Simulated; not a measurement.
# C(110) slab, H on both faces (180 atoms): cheaper and dearer calculations compared, part 3 of 3

Aim: see how far forces, energy and gap of C(110) slab, H on both faces (180 atoms) move when the settings change, and what each change costs. A setting counts as converged where the r.m.s. difference of forces stays under 1 % of the r.m.s. force.

Kohn-Sham DFT, PBE+D3(BJ), PAW (set soft_2), plane waves.

The cell: 120 C and 60 H. Beside vacuum, support functions can miss their usual error bounds without a warning. Only the Γ point is sampled, in a cell whose shortest periodic width is 11 Å.

So far. Step 6 (Cutoff 600 eV): Forces differ from the reference by 3.7 meV/Å r.m.s., 0.36 % of their size, within a tolerance of 1 %; the energy by -3.2 meV/atom. It took 73 s and 8 cycles; the reference's time can't be set against it, since the two runs asked for unlike analyses. Step 7 (With basis.ecutwfc = "400 eV"): Forces differ from the reference by 3.5 meV/Å r.m.s., 0.34 % of their size, within a tolerance of 1 %; the energy by +2.7 meV/atom.

### 9. The reference in detail (continued)

Valence density in the cb plane at fractional x = 0.000, with atoms of C and H within 0.2 Å of it. It is the smooth field of the valence electrons, not physical close to the nuclei.

Ten even steps from '0' (0.0 e/Å³) to '9' (1.9 e/Å³), each cell a mean:
```
00000000000000111136863112686310000000000000
00000000000000000013431001233100000000000000
00000000000000000001110000111000000000000000
00000000000000012110001221000000000000000000
00000000000000136531013663100000000000000000
00000000000001369863236996322331000000000000
00000000000003899876668888767971000000000000
00000000000003754468996446999731000000000000
00000000000000111136873112686310000000000000
00000000000000000013431001233100000000000000
00000000000000000001110000111000000000000000
00000000000000012210001111000000000000000000
00000000000000136631013553100000000000000000
00000000000001369963236996322331000000000000
00000000000003788887679988766882000000000000
00000000000003753468996446999731000000000000
00000000000000110136863113686310000000000000
00000000000000000012331001243100000000000000
00000000000000000001110000111000000000000000
00000000000000011110001121000000000000000000
00000000000000135531013563100000000000000000
00000000000001369963236996322331000000000000
00000000000003899987678888767971000000000000
00000000000003754469996446999741000000000000
```
Columns run along c (15.6 Å), rows up along b (10.7 Å). Atoms in or near the plane, at fractional coordinates: C at (0.38, 0.08), C at (0.46, 0.00), C at (0.54, 0.09), C at (0.62, 0.00), C at (0.38, 0.42), C at (0.46, 0.33), C at (0.54, 0.42), C at (0.62, 0.33), C at (0.38, 0.75), C at (0.46, 0.66), C at (0.54, 0.75), C at (0.62, 0.67), H at (0.32, 0.03), H at (0.68, 0.06) and more.

Mean intrinsic-atomic-orbital charges: C -0.07, H +0.14 e. Charges this small depend on the projection, at times even in sign. By these charges the region 'hydrogen' has given 8.5 e to 'slab'; where the regions aren't neutral units, this includes their ionic charge. The potential stands 3.34 eV above the highest filled level over the upper face and 3.34 eV under the lower one, a reading of the ionisation potential at this level on the run's k-points.

### 10. Local order

These statistics describe the geometry on which the runs were made.

Normalised to the volume that the atoms fill. Pair distribution functions g(r), in bins of 0.1 Å:

```
r (Å)  total   C-C   C-H   H-H
 0.95   0.00  0.00  0.00  0.00
 1.05   1.74  0.00  3.92  0.00
 1.15   0.84  0.00  1.88  0.00
 1.25   0.00  0.00  0.00  0.00
 1.35   0.00  0.00  0.00  0.00
 1.45   0.33  0.73  0.00  0.00
 1.55   3.99  8.98  0.00  0.00
 1.65   0.14  0.30  0.00  0.00
 1.75   0.00  0.00  0.00  0.00
 1.85   0.52  0.00  0.00  4.70
 1.95   0.33  0.00  0.00  2.96
 2.05   0.01  0.00  0.03  0.00
 2.15   1.70  0.00  3.82  0.00
 2.25   0.24  0.00  0.53  0.00
 2.35   0.00  0.00  0.00  0.00
 2.45   1.36  2.15  0.04  3.52
 2.55   4.76  7.51  1.91  5.14
 2.65   0.17  0.03  0.33  0.07
 2.75   1.46  0.00  3.29  0.00
 2.85   0.12  0.10  0.17  0.00
 2.95   2.69  6.05  0.00  0.00
 3.05   0.51  0.50  0.66  0.00
 3.15   0.03  0.00  0.07  0.00
 3.25   0.09  0.00  0.19  0.00
 3.35   0.48  0.00  1.09  0.00
 3.45   0.59  0.01  1.30  0.04
 3.55   1.19  1.83  0.36  1.98
 3.65   0.15  0.31  0.00  0.14
 3.75   0.00  0.00  0.00  0.00
 3.85   1.06  2.30  0.09  0.00
 3.95   1.37  1.10  1.94  0.17
 4.05   0.24  0.00  0.18  1.45
 4.15   0.56  0.00  1.25  0.05
 4.25   0.47  0.06  1.00  0.03
 4.35   2.77  4.19  1.06  3.90
 4.45   0.78  0.78  0.88  0.40
 4.55   0.39  0.31  0.56  0.00
 4.65   1.43  2.53  0.69  0.00
 4.75   0.13  0.04  0.25  0.00
 4.85   0.00  0.00  0.01  0.00
 4.95   0.59  0.10  1.22  0.04
 5.05   1.18  1.45  0.93  1.06
 5.15   0.57  0.08  0.96  1.02
 5.25   1.12  2.02  0.49  0.00
```

Bonds by pair of elements; cutoffs follow the first minimum of g(r), held within bounds set by covalent radii, and pairs that aren't listed don't count as bonded:

```csv
pair A-B,cutoff (Å),bonds,mean length (Å),spread (Å),shortest (Å),B about A,A about B
C-C,1.85,210,1.55,0.03,1.48,3.5,3.5
C-H,1.34,60,1.09,0.029,1.02,0.5,1
```

How many atoms have how many bonded neighbours:

```
element  mean   1    4
      C     4   0  120
      H     1  60    0
```

For some of the pairs, g(r) has its first main peak near 1.55 Å (C-C), 1.09 Å (C-H) and 1.89 Å (H-H). With the cutoffs above, all C atoms have 4 and all H atoms have 1 bonded neighbour.

A closer look about C15, which bears the longest force: 10 atoms, nearest first, numbered in the order of the input, with positions taken from that point.

```
atom      x      y      z  distance (Å)  bonds  intrinsic-atomic-orbital charge (e)     Fx     Fy  Fz (eV/Å)
 C15   0.00   0.00   0.00          0.00      4                                -0.17  -1.12  -3.87      -3.07
H127  -0.02   0.57   0.87          1.04      1                                 0.16  -0.08   1.15       1.69
 C96   1.21  -0.94  -0.02          1.54      4                                -0.15   1.27   1.81       0.00
 C14   0.00   0.82  -1.32          1.55      4                                 0.01  -1.46   1.52       2.25
 C72  -1.33  -0.94  -0.06          1.63      4                                -0.14   1.46   2.61       1.28
H168   1.26  -1.56   0.87          2.19      1                                 0.14  -0.15   0.11       0.25
H156  -1.29  -1.55   0.86          2.19      1                                 0.14  -0.13   0.13      -0.10
 C29   1.22   1.70  -1.30          2.47      4                                 0.01   0.92   2.13       1.31
H136   1.26   2.01   0.83          2.51      1                                 0.15  -0.13  -0.62       1.52
 C11  -0.02  -0.05  -2.51          2.51      4                                 0.01  -0.84   0.24      -2.04
```

The column of bonds counts only the pairs C-C within 1.85 Å, C-H within 1.34 Å; other neighbours, such as metal atoms beside each other in a compound, aren't counted, and periodic images can show an atom twice.

### 11. Summary of results

* free energy per atom: -172.6506 eV/atom
* r.m.s. force component: 1.025 eV/Å
* gap (highest filled to lowest empty level): 2.32 eV
* potential in mid-vacuum, over the Fermi level: 3.343 eV
* wall time of the 6 DFT runs: 8.1 min

Tightening the reference moves its forces by 0.36 % with a cutoff of 600 eV and 0.018 % with cutting off the images along the normal, within the tolerance. No finished run tests a denser k-mesh on its own, so convergence there is open. Of the other numerical variants, basis.ecutwfc = "400 eV" (0.34 %) and support functions low (0.42 %) stay within 1 % of the reference. The change to functional r2SCAN+D3(BJ) (500 eV) moves the forces by 94 meV/Å r.m.s. (9.1 %). At 180 atoms the run with support functions low takes roughly 2.4 times the time of plane waves (whose run also made extra analyses, so the like-for-like ratio is larger), in 11 SCF cycles against 8. Differences between support functions and plane waves include what basis error the plane-wave run still has.

The highest filled and lowest empty levels differ by 2.32 eV at Γ alone; the mesh holds the band edges only if they fold onto it, so the gap at this level can be narrower or closed, and states at the surface or the caps may set it. The potential stands 3.34 eV above the highest filled level over the upper face and 3.34 eV under the lower one, a reading of the ionisation potential at this level on the run's k-points. With the cutoffs above, all C atoms have 4 and all H atoms have 1 bonded neighbour.

**Limits.** The geometry was built by rule, was displaced at random and isn't relaxed at this level: its force components are 1.0 eV/Å r.m.s.

Wall times in the study that this comes from, which may hold more runs than are used here (SCF and DOS, HC2, 180 atoms, k-mesh 1×1×1), all on 4 threads of Arm Neoverse V2, shared host:

| level | cutoff | runs | wall time |
| --- | --- | --- | --- |
| PBE+D3(BJ) | 420 eV | 2 | 48 s to 2 min each |
| PBE+D3(BJ), low-accuracy support functions | 420 eV | 1 | 1.9 min |
| r2SCAN+D3(BJ) | 500 eV | 1 | 90 s |
| PBE+D3(BJ) | 600 eV | 1 | 73 s |
| PBE+D3(BJ) | 400 eV | 1 | 42 s |

[Logs are printed without paths, hosts, clocks, repeated set-up lines and the standing remarks that a program may print on its own settings, such as how far it seeks lower states.]

[Hosts, paths, dates, database ids (printed as entryN), source tags and the programs' standing remarks are cut or masked in the printed files.]
